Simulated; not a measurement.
# Angle-resolved view of WS2 on MoS2

On which sheet do the band edges of WS2 on MoS2 lie? Spin–orbit coupling is left out of the bands unless a step names it.

Main program and level: unnamed code; DFT, PBE, plane-wave PAW, default files, scalar-relativistic.

## (1) Set-up

The cell holds 6 atoms: 4 S, 1 W and 1 Mo. Its edges and angles: a = 3.159 Å, b = 3.159 Å, c = 23.362 Å, α = 90.0°, β = 90.0°, γ = 120.0°. It derives from WS2 and MoS2. How the cell was made: stack; lower: MoS2; upper: WS2; cells lower: 1; cells upper: 1; strain percent: 0.03. Regions: upper, 3 atoms (2 S and 1 W); lower, 3 atoms (2 S and 1 Mo). Vacuum lies along c.

## (2) Relaxation

The cut or typed positions aren't at rest, and spectra shift with geometry, so the relaxation comes first. A dipole correction cancels the field between unlike faces. A dispersion term is on, which sets the spacing of the sheets.

The input, input.yaml:

```yaml
crystal:
  lattice:
    - [3.159, 0.0, 0.0]
    - [-1.5795, 2.7357742506, 0.0]
    - [0.0, 0.0, 23.3615070246]
  atoms:
    - { symbol: S, position: [0.0, 0.0, 0.700361796] }
    - { symbol: W, position: [0.666666667, 0.333333333, 0.63255895] }
    - { symbol: S, position: [0.0, 0.0, 0.566365432] }
    - { symbol: S, position: [0.0, 0.0, 0.43152824] }
    - { symbol: Mo, position: [0.666666667, 0.333333333, 0.365451595] }
    - { symbol: S, position: [0.0, 0.0, 0.299638204] }
kpoints:
  mp_grid: { grid: [12, 12, 1] }
scf:
  occupations: { method: fermi_dirac, width: 0.02 }
  n_extra_bands: 8
hamiltonian:
  xc: pbe
  pseudopotentials: { kind: paw }
  dispersion: d3bj
output:
  forces: true
  write_potential: true
  volumetric_format: []
efield:
  axis: 3
  dipole_correction: true
relax:
  f_tol: 0.03
  max_steps: 45
```

Run with:

```
$ dft run input.yaml --threads 4 --pin off --max-ram 12288MiB --backend cpu --events-out ev --progress --plain --runs-dir out
```

Numbers of over 12 decimals in the logs are rounded to 6 here.

Log:

```text
scf.n_extra_bands = 8 over 26 filled bands (N_el = 52.0): the run solves 34 bands
Engine: dft, aarch64-unknown-linux-gnu
Pseudopotentials: kind: paw
Pseudopotential: S, paw, valence charge 6, recommended cutoff 420 eV (normal), S.paw
Pseudopotential: W, paw, valence charge 14, recommended cutoff 420 eV (normal), W.paw
Pseudopotential: Mo, paw, valence charge 14, recommended cutoff 420 eV (normal), Mo.paw
Functional definition: PBE
  parameter kappa = 0.804
  parameter beta = 0.066725
  exchange = pbe_x(kappa = kappa, mu = beta*pi^2/3)
  correlation = pbe_c(beta = beta)
Crystal: 6 atoms, lattice volume = 201.897 Å³
Basis set: ecut = 420 eV, 3883 PW (Γ), exchange–correlation on 48×48×320 points (8 copies of the dense FFT grid, shifted against one another)
Bands: 34, of which v1, the nominal top of the filled ones, is band 26 counted from 1 (25 counted from 0)
Symmetry: 6 space group operations
Space group: P3m1 (ITA 156), of the structure as read, at distance tolerance 5.9e-5 Å
k-points: 19 of 144 (time reversal used)
Non-local potential: S, projectors of the file, l = 0: 2, l = 1: 2, l = 2: 2
Non-local potential: W, projectors of the file, l = 0: 3, l = 1: 2, l = 2: 2, l = 3: 1
Non-local potential: Mo, projectors of the file, l = 0: 3, l = 1: 2, l = 2: 2, l = 3: 1
PAW form: soft (Blöchl's): semilocal exchange-correlation on the pseudo side does not see the compensation charge
PAW one-centre angular grid: S, 110 points (default); XC on 64 Gauss nodes
PAW one-centre angular grid: W, 590 points (default); XC on 64 Gauss nodes
PAW one-centre angular grid: Mo, 590 points (default); XC on 64 Gauss nodes
Initial density: superposition of atomic densities (neutral atoms: chi_scale 0, normalization atom), corrected by the library's trained network
Initial wavefunctions: pseudopotential atomic-orbital guess
Functional: x = pbe(κ = 0.804, μ = 0.219515), c = pbe(β = 0.066725)
SCF iter   1: F=—  HF=-18956.239903 eV  |F-HF|=—  |Δ(HF+E_count)|=         —  Δρ=4.18e-3  dr2=4.43e-2  ethr=1.77e-3  p=0.004 e·Å  D=3.49e-3 V/Å  ΔV_dip=-0.08 eV  dr2_dipole=4.72e-4  V_vac-E_F(+/−)=4.88/4.96 eV  ⟨swp⟩=10.9  Hψ=3729  notcnv=0
efield: sawtooth ramp at fractional position 0.9500 (placed from the atoms, in the widest stretch of the axis that holds none; the zero of the levels goes with the place), width 0.1000; the density the first Hamiltonian is built on has a dipole p = 0.004 e·Å; the dipole correction subtracts the counter field D = 3.49e-3 V/Å, which shifts the + side's vacuum level by -0.08 eV against the − side's; the planar-averaged density in the ramp window peaks in size at 7.3e-5 e/Å³
preconditioner: auto → none  [insulator: Δε(μ)=1.111 eV  Ē_g=8.515 eV  σ=0.020 eV  W_gap=1.00  n_scr=16 (ndim 8)  ℏωp=15.7 eV  f_vac=0.462  D(μ)=0.00/eV (n_scr^D=0)  ε∞_Penn≈4.4]
SCF iter   2: F=—  HF=-18956.277092 eV  |F-HF|=—  |Δ(HF+E_count)|=   3.72e-2  Δρ=4.84e-3  dr2=3.04e-1  ethr=8.52e-5  p=0.020 e·Å  D=1.80e-2 V/Å  ΔV_dip=-0.42 eV  dr2_dipole=2.13e-2  V_vac-E_F(+/−)=4.71/5.13 eV  ⟨swp⟩=4.7  Hψ=1756  notcnv=0  defer=41
SCF iter   3: F=—  HF=-18956.250907 eV  |F-HF|=—  |Δ(HF+E_count)|=   2.62e-2  Δρ=2.38e-3  dr2=7.20e-2  ethr=8.52e-5  p=-0.011 e·Å  D=-1.01e-2 V/Å  ΔV_dip=0.24 eV  dr2_dipole=1.02e-2  V_vac-E_F(+/−)=4.85/4.61 eV  ⟨swp⟩=4.4  Hψ=1288  notcnv=0  defer=41
SCF iter   4: F=—  HF=-18956.245114 eV  |F-HF|=—  |Δ(HF+E_count)|=   5.79e-3  Δρ=1.58e-3  dr2=5.15e-3  ethr=8.52e-5  p=0.005 e·Å  D=4.84e-3 V/Å  ΔV_dip=-0.11 eV  dr2_dipole=4.12e-4  V_vac-E_F(+/−)=4.77/4.88 eV  ⟨swp⟩=2.9  Hψ=1007  notcnv=0  defer=39
SCF iter   5: F=—  HF=-18956.246947 eV  |F-HF|=—  |Δ(HF+E_count)|=   1.83e-3  Δρ=7.09e-4  dr2=2.42e-3  ethr=9.90e-6  p=-0.000 e·Å  D=-4.40e-4 V/Å  ΔV_dip=0.01 eV  dr2_dipole=6.59e-4  V_vac-E_F(+/−)=4.82/4.81 eV  ⟨swp⟩=2.3  Hψ=1018  notcnv=0  defer=36
SCF iter   6: F=—  HF=-18956.247082 eV  |F-HF|=—  |Δ(HF+E_count)|=   1.35e-4  Δρ=3.64e-4  dr2=3.34e-4  ethr=4.66e-6  p=0.004 e·Å  D=3.42e-3 V/Å  ΔV_dip=-0.08 eV  dr2_dipole=7.82e-5  V_vac-E_F(+/−)=4.72/4.80 eV  ⟨swp⟩=2.1  Hψ=891  notcnv=0  defer=36
SCF iter   7: F=—  HF=-18956.247165 eV  |F-HF|=—  |Δ(HF+E_count)|=   8.30e-5  Δρ=1.66e-4  dr2=3.91e-5  ethr=6.42e-7  p=0.003 e·Å  D=2.86e-3 V/Å  ΔV_dip=-0.07 eV  dr2_dipole=5.53e-6  V_vac-E_F(+/−)=4.73/4.80 eV  ⟨swp⟩=2.1  Hψ=889  notcnv=0  defer=36
SCF iter   8: F=-18956.247191 eV  HF=-18956.247196 eV  |F-HF|=4.45e-6  |Δ(HF+E_count)|=   3.11e-5  Δρ=5.07e-5  dr2=7.63e-6  ethr=4.33e-8  p=0.003 e·Å  D=2.80e-3 V/Å  ΔV_dip=-0.07 eV  dr2_dipole=5.91e-7  V_vac-E_F(+/−)=4.74/4.80 eV  ⟨swp⟩=13.9  Hψ=5959  notcnv=0
SCF 1 converged in 8 iterations: F = -18956.247191 eV  dr2 = 7.63e-6
  Residual-converged pass: ⟨swp⟩=1.1  Hψ=723  notcnv=0  max |occ|·‖R‖ = 7.0e-9 eV (tolerance 1.0e-8 eV)  dr2=7.63e-6  dr2_onsite=8.82e-8  max |Δocc| = 5.8e-21
  greatest PAW one-centre occupation: 1.000 electrons in one spin orbital (limit 2), on the W atom at site 1 (counted from 0), in its partial waves of l = 0
relax step   1: F+E_penalty+E_count = -18956.24719149 eV  Δ(F+E_penalty+E_count) = +0.000e0 eV  max|allowed force component| = 6.211e-1 eV/Å  Δτ_max = 0.0000 Å  (8 SCF iters, dr2 threshold 2.25e-5 eV, accepted)
Initial density: handed on by an earlier stage of this run
Initial wavefunctions: those handed on with the density
iter 1 solved again at ethr=6.75e-4 eV; its pass at ethr=3.10e-3 eV (dr2=3.51e-1 eV) is discarded
SCF iter   1: F=—  HF=-18956.362201 eV  |F-HF|=—  |Δ(HF+E_count)|=         —  Δρ=1.49e-2  dr2=3.49e-1  ethr=6.75e-4  p=0.003 e·Å  D=2.80e-3 V/Å  ΔV_dip=-0.07 eV  dr2_dipole=1.23e-3  V_vac-E_F(+/−)=4.77/4.84 eV  ⟨swp⟩=1.0  Hψ=3237  notcnv=0  defer=9
efield: sawtooth ramp at fractional position 0.9500 (handed on by an earlier solve), width 0.1000; the density the first Hamiltonian is built on has a dipole p = 0.003 e·Å; the dipole correction subtracts the counter field D = 2.80e-3 V/Å, which shifts the + side's vacuum level by -0.07 eV against the − side's; the planar-averaged density in the ramp window peaks in size at 4.1e-6 e/Å³
preconditioner: auto → none  [insulator: Δε(μ)=1.395 eV  Ē_g=8.487 eV  σ=0.020 eV  W_gap=1.00  n_scr=16 (ndim 8)  ℏωp=15.7 eV  f_vac=0.455  D(μ)=0.00/eV (n_scr^D=0)  ε∞_Penn≈4.4]
SCF iter   2: F=—  HF=-18956.494623 eV  |F-HF|=—  |Δ(HF+E_count)|=   1.32e-1  Δρ=9.62e-3  dr2=1.93e0  ethr=6.72e-4  p=-0.023 e·Å  D=-2.06e-2 V/Å  ΔV_dip=0.48 eV  dr2_dipole=2.76e-2  V_vac-E_F(+/−)=5.93/5.45 eV  ⟨swp⟩=4.0  Hψ=1290  notcnv=0  defer=10  recentre
[...]
SCF iter   8: F=—  HF=-18956.313348 eV  |F-HF|=—  |Δ(HF+E_count)|=   9.73e-5  Δρ=5.44e-5  dr2=4.82e-6  ethr=4.27e-8  p=0.001 e·Å  D=8.40e-4 V/Å  ΔV_dip=-0.02 eV  dr2_dipole=4.10e-8  V_vac-E_F(+/−)=4.87/4.89 eV  ⟨swp⟩=2.1  Hψ=915  notcnv=0  defer=28
SCF iter   9: F=—  HF=-18956.313348 eV  |F-HF|=—  |Δ(HF+E_count)|=   8.26e-8  Δρ=2.99e-5  dr2=1.86e-6  ethr=9.27e-9  p=0.001 e·Å  D=8.44e-4 V/Å  ΔV_dip=-0.02 eV  dr2_dipole=1.58e-8  V_vac-E_F(+/−)=4.87/4.89 eV  ⟨swp⟩=2.1  Hψ=863  notcnv=0  defer=28
SCF iter  10: F=—  HF=-18956.313348 eV  |F-HF|=—  |Δ(HF+E_count)|=   8.14e-8  Δρ=2.06e-5  dr2=1.12e-6  ethr=3.58e-9  p=0.001 e·Å  D=7.94e-4 V/Å  ΔV_dip=-0.02 eV  dr2_dipole=6.21e-8  V_vac-E_F(+/−)=4.87/4.89 eV  ⟨swp⟩=2.0  Hψ=854  notcnv=0  defer=28
SCF iter  11: F=—  HF=-18956.313348 eV  |F-HF|=—  |Δ(HF+E_count)|=   1.21e-7  Δρ=9.00e-6  dr2=1.01e-7  ethr=2.15e-9  p=0.001 e·Å  D=8.12e-4 V/Å  ΔV_dip=-0.02 eV  dr2_dipole=5.05e-9  V_vac-E_F(+/−)=4.87/4.89 eV  ⟨swp⟩=2.2  Hψ=806  notcnv=0  defer=28
SCF iter  12: F=-18956.313347 eV  HF=-18956.313348 eV  |F-HF|=7.98e-8  |Δ(HF+E_count)|=   9.02e-9  Δρ=3.20e-6  dr2=8.74e-8  ethr=1.92e-10  p=0.001 e·Å  D=8.17e-4 V/Å  ΔV_dip=-0.02 eV  dr2_dipole=4.17e-11  V_vac-E_F(+/−)=4.87/4.89 eV  ⟨swp⟩=10.8  Hψ=4703  notcnv=0
SCF 3 converged in 12 iterations: F = -18956.313347 eV  dr2 = 8.74e-8
relax step   3: F+E_penalty+E_count = -18956.31334747 eV  Δ(F+E_penalty+E_count) = -1.818e-3 eV  max|allowed force component| = 4.031e-2 eV/Å  Δτ_max = 0.0486 Å  (12 SCF iters, accepted)
SCF iter   1: F=—  HF=-18956.313523 eV  |F-HF|=—  |Δ(HF+E_count)|=         —  Δρ=1.19e-4  dr2=3.33e-5  ethr=4.83e-7  p=0.001 e·Å  D=8.17e-4 V/Å  ΔV_dip=-0.02 eV  dr2_dipole=3.24e-8  V_vac-E_F(+/−)=4.87/4.89 eV  ⟨swp⟩=2.1  Hψ=1408  notcnv=0  defer=28
efield: sawtooth ramp at fractional position 0.9500 (handed on by an earlier solve), width 0.1000; the density the first Hamiltonian is built on has a dipole p = 0.001 e·Å; the dipole correction subtracts the counter field D = 8.17e-4 V/Å, which shifts the + side's vacuum level by -0.02 eV against the − side's; the planar-averaged density in the ramp window peaks in size at 2.9e-6 e/Å³
preconditioner: auto → none  [insulator: Δε(μ)=1.408 eV  Ē_g=8.455 eV  σ=0.020 eV  W_gap=1.00  n_scr=16 (ndim 8)  ℏωp=15.7 eV  f_vac=0.451  D(μ)=0.00/eV (n_scr^D=0)  ε∞_Penn≈4.4]
SCF iter   2: F=—  HF=-18956.313434 eV  |F-HF|=—  |Δ(HF+E_count)|=   8.92e-5  Δρ=1.03e-4  dr2=1.18e-4  ethr=6.40e-8  p=0.001 e·Å  D=6.96e-4 V/Å  ΔV_dip=-0.02 eV  dr2_dipole=1.53e-6  V_vac-E_F(+/−)=4.86/4.88 eV  ⟨swp⟩=3.0  Hψ=1400  notcnv=0  defer=28
SCF iter   3: F=—  HF=-18956.313427 eV  |F-HF|=—  |Δ(HF+E_count)|=   7.44e-6  Δρ=7.41e-5  dr2=7.79e-5  ethr=6.40e-8  p=0.001 e·Å  D=1.02e-3 V/Å  ΔV_dip=-0.02 eV  dr2_dipole=3.10e-6  V_vac-E_F(+/−)=4.87/4.89 eV  ⟨swp⟩=2.2  Hψ=886  notcnv=0  defer=28
SCF iter   4: F=—  HF=-18956.313422 eV  |F-HF|=—  |Δ(HF+E_count)|=   4.85e-6  Δρ=5.01e-5  dr2=1.79e-5  ethr=6.40e-8  p=0.001 e·Å  D=7.25e-4 V/Å  ΔV_dip=-0.02 eV  dr2_dipole=5.94e-7  V_vac-E_F(+/−)=4.87/4.88 eV  ⟨swp⟩=2.0  Hψ=786  notcnv=0  defer=28
SCF iter   5: F=—  HF=-18956.313420 eV  |F-HF|=—  |Δ(HF+E_count)|=   2.10e-6  Δρ=2.15e-5  dr2=2.50e-6  ethr=3.44e-8  p=0.001 e·Å  D=8.25e-4 V/Å  ΔV_dip=-0.02 eV  dr2_dipole=8.07e-9  V_vac-E_F(+/−)=4.87/4.89 eV  ⟨swp⟩=1.6  Hψ=647  notcnv=0  defer=28
SCF iter   6: F=—  HF=-18956.313419 eV  |F-HF|=—  |Δ(HF+E_count)|=   3.00e-7  Δρ=1.03e-5  dr2=4.32e-7  ethr=4.81e-9  p=0.001 e·Å  D=7.61e-4 V/Å  ΔV_dip=-0.02 eV  dr2_dipole=1.65e-7  V_vac-E_F(+/−)=4.87/4.89 eV  ⟨swp⟩=2.0  Hψ=881  notcnv=0  defer=28
SCF iter   7: F=-18956.313419 eV  HF=-18956.313419 eV  |F-HF|=8.43e-8  |Δ(HF+E_count)|=   4.08e-8  Δρ=4.99e-6  dr2=8.76e-8  ethr=1.92e-10  p=0.001 e·Å  D=8.19e-4 V/Å  ΔV_dip=-0.02 eV  dr2_dipole=1.33e-8  V_vac-E_F(+/−)=4.87/4.89 eV  ⟨swp⟩=9.6  Hψ=5141  notcnv=0
SCF 4 converged in 7 iterations: F = -18956.313419 eV  dr2 = 8.76e-8
relax step   4: F+E_penalty+E_count = -18956.31341918 eV  Δ(F+E_penalty+E_count) = -7.171e-5 eV  max|allowed force component| = 1.625e-3 eV/Å  Δτ_max = 0.0028 Å  (7 SCF iters, accepted)
NSCF: frozen V_eff on 19 k-points
the band table was solved once a step of the walk had ended and its energy, with any forces and stress, was formed, with the checks that follow a solve (3639 applications of the Hamiltonian). They found nothing against the state; the energy, forces and stress were not computed again (output.eigenvalues in the input reference)
WARN: The output density's exchange-correlation potential varies sharply where the density is thin. Do not read a vacuum level from v_tot or v_xc, or from such a field of the output density. On a cell that repeats whose density bears no net charge and no dipole along the vacuum's axis use v_es (v_loc + v_h of the components); under efield.dipole_correction with no amplitude use v_es + v_field, which holds any externa [...]
SCF converged after 7 iterations
Free energy (F): -18956.313419 eV
Harris-Foulkes:  -18956.313419 eV  (|F-HF|=8.43e-8)
Internal energy: -18956.313419 eV  (E = F + TS)
E sigma→0 (E₀):  -18956.313419 eV
Fermi energy:    3.840072 eV
Dipole field:    D = 0.000665 V/Å  (p = 0.000742 e·Å, saw-weighted, corrected)
Work function:   Φ+ = 4.8689 eV   Φ− = 4.8844 eV
Levels:          The Fermi level and band energies are counted from a zero that moves with the ramp; work functions are not
--- Per-component energies (eV) ---
  E_band       = -745.129834
  E_kinetic    = 1322.868894
  E_local      = -29085.782446  (includes V_loc(G=0)·N_el)
  E_nonlocal   = 256.507871
  E_hartree    = 13934.965851
  E_xc         = -840.829862
  E_vxc        = -820.217839  (∫ρ·V_xc dr)
  E_paw        = -14164.689857  (= ΣΔE_a)
  E_vpaw       = -288.466688  (= ΣTr[D̂ρ^β])
  E_aug_tail   = -0.000024  (compensation charges beyond the density's cutoff)
  E_efield     = 0.000000  (sawtooth field / dipole correction)
  E_vefield    = 0.000551  (∫n·V_field dr)
  E_ewald      = 9622.763728
  E_disp       = -2.117575  (pairwise vdW)
  E_smearing   = -0.000000  (= −TS)
  E_closure    = 0.000000  (closes the sum)
  Σ components = -18956.313419   (vs F -18956.313419, Δ=0.00e0)
--- Forces (eV/Å), atoms counted from 1 ---
  atom   1  S      0.00000000     0.00000000     0.00162744
  atom   2  W      0.00000000    -0.00000000    -0.00043442
  atom   3  S      0.00000000    -0.00000000    -0.00151215
  atom   4  S      0.00000000     0.00000000     0.00070214
  atom   5  Mo    -0.00000000     0.00000000    -0.00024413
  atom   6  S      0.00000000     0.00000000    -0.00012421
  max |Σ_I F_I| component: 1.47e-5 eV/Å
--- Band table (eV; the first three rows and the last of 19) ---
  k-point 0: bands = [... 22 lower, 1.4456, 1.4456, 2.6242, 3.1426, 5.6196, 5.6196, 5.8578, 5.8578, ... 4 higher]
  k-point 1: bands = [... 22 lower, 1.4878, 1.7734, 2.5986, 3.0588, 5.4793, 5.5625, 5.7413, 5.8010, ... 4 higher]
  k-point 2: bands = [... 22 lower, 1.4386, 1.8470, 2.4217, 2.7257, 5.0625, 5.3533, 5.4678, 5.5376, ... 4 higher]
  k-point 18: bands = [... 22 lower, 0.4145, 0.7975, 2.7896, 3.0161, 4.5498, 4.9361, 5.7900, 6.3404, ... 4 higher]
--- Relaxed structure (4 steps of the walk, 4 accepted, 0 SCFs on fresh bases) ---
  F+E_penalty+E_count = -18956.31341918 eV   max|allowed force component| = 1.625e-3 eV/Å
  atoms:
    - { symbol: S, position: [-1.481904581776754e-17, -2.4671622759395384e-17, 0.709435] }
    - { symbol: W, position: [0.666667, 0.333333, 0.641973] }
    - { symbol: S, position: [-1.4584657352399928e-17, -2.467162275939538e-17, 0.574583] }
    - { symbol: S, position: [-1.0167088171370507e-17, -2.4671622759395384e-17, 0.423604] }
    - { symbol: Mo, position: [0.666667, 0.333333, 0.356664] }
    - { symbol: S, position: [-9.601178058428104e-18, -2.4671622759395384e-17, 0.289646] }
```

Run time: 15 s. Hardware: 4 threads of Arm Neoverse V1, shared host; peak memory 0.55 GiB.

Step by step:

| step | energy less that of the first step (eV) | largest force component (eV/Å) |
| --- | --- | --- |
| 1 | 0.0000 | 0.6211 |
| 2 | -0.0643 | 0.1193 |
| 3 | -0.0662 | 0.0403 |
| 4 | -0.0662 | 0.0016 |

The run keeps the 6 symmetry operations that it works with, so distortions that break them were not tested.

The atoms that moved most (Å):

| atom | dx | dy | dz | length |
| --- | --- | --- | --- | --- |
| S6 | 0.000 | 0.000 | -0.233 | 0.233 |
| W2 | 0.000 | 0.000 | 0.220 | 0.220 |
| S1 | 0.000 | 0.000 | 0.212 | 0.212 |
| Mo5 | 0.000 | 0.000 | -0.205 | 0.205 |
| S3 | 0.000 | 0.000 | 0.192 | 0.192 |
| S4 | 0.000 | 0.000 | -0.185 | 0.185 |

The relaxed structure:

```xyz
6
Lattice="3.1590 0.0000 0.0000 -1.5795 2.7358 0.0000 0.0000 0.0000 23.3615" Properties=species:S:1:pos:R:3
S     0.0000    0.0000   16.5735
W     1.5795    0.9119   14.9974
S     0.0000    0.0000   13.4231
S     0.0000    0.0000    9.8960
Mo    1.5795    0.9119    8.3322
S     0.0000    0.0000    6.7666
```

Numbers from this step:

```
free energy                                                         : -18956.3134 eV
Fermi energy                                                        : 3.840 eV
symmetry operations                                                 : 6
gap on the k-mesh                                                   : 1.407 eV
ionisation potential, upper face                                    : 5.564 eV
upper vacuum level less the lowest empty level (Kohn–Sham affinity) : 4.157 eV
ionisation potential, lower face                                    : 5.583 eV
```

The relaxation ends 11 meV an atom lower, with a largest force component of 0.0016 eV/Å.

[end of part 1 of 3]

[Logs are printed without paths, hosts, clocks, repeated set-up lines and the standing remarks that a program may print on its own settings, such as how far it seeks lower states.]

[Hosts, paths, dates, database ids (printed as entryN), source tags and the programs' standing remarks are cut or masked in the printed files.]

[Maps of the electrostatic potential energy from the program leave out the sawtooth potential of an applied field or a dipole correction, so their vacuum need not be flat; work functions include it.]
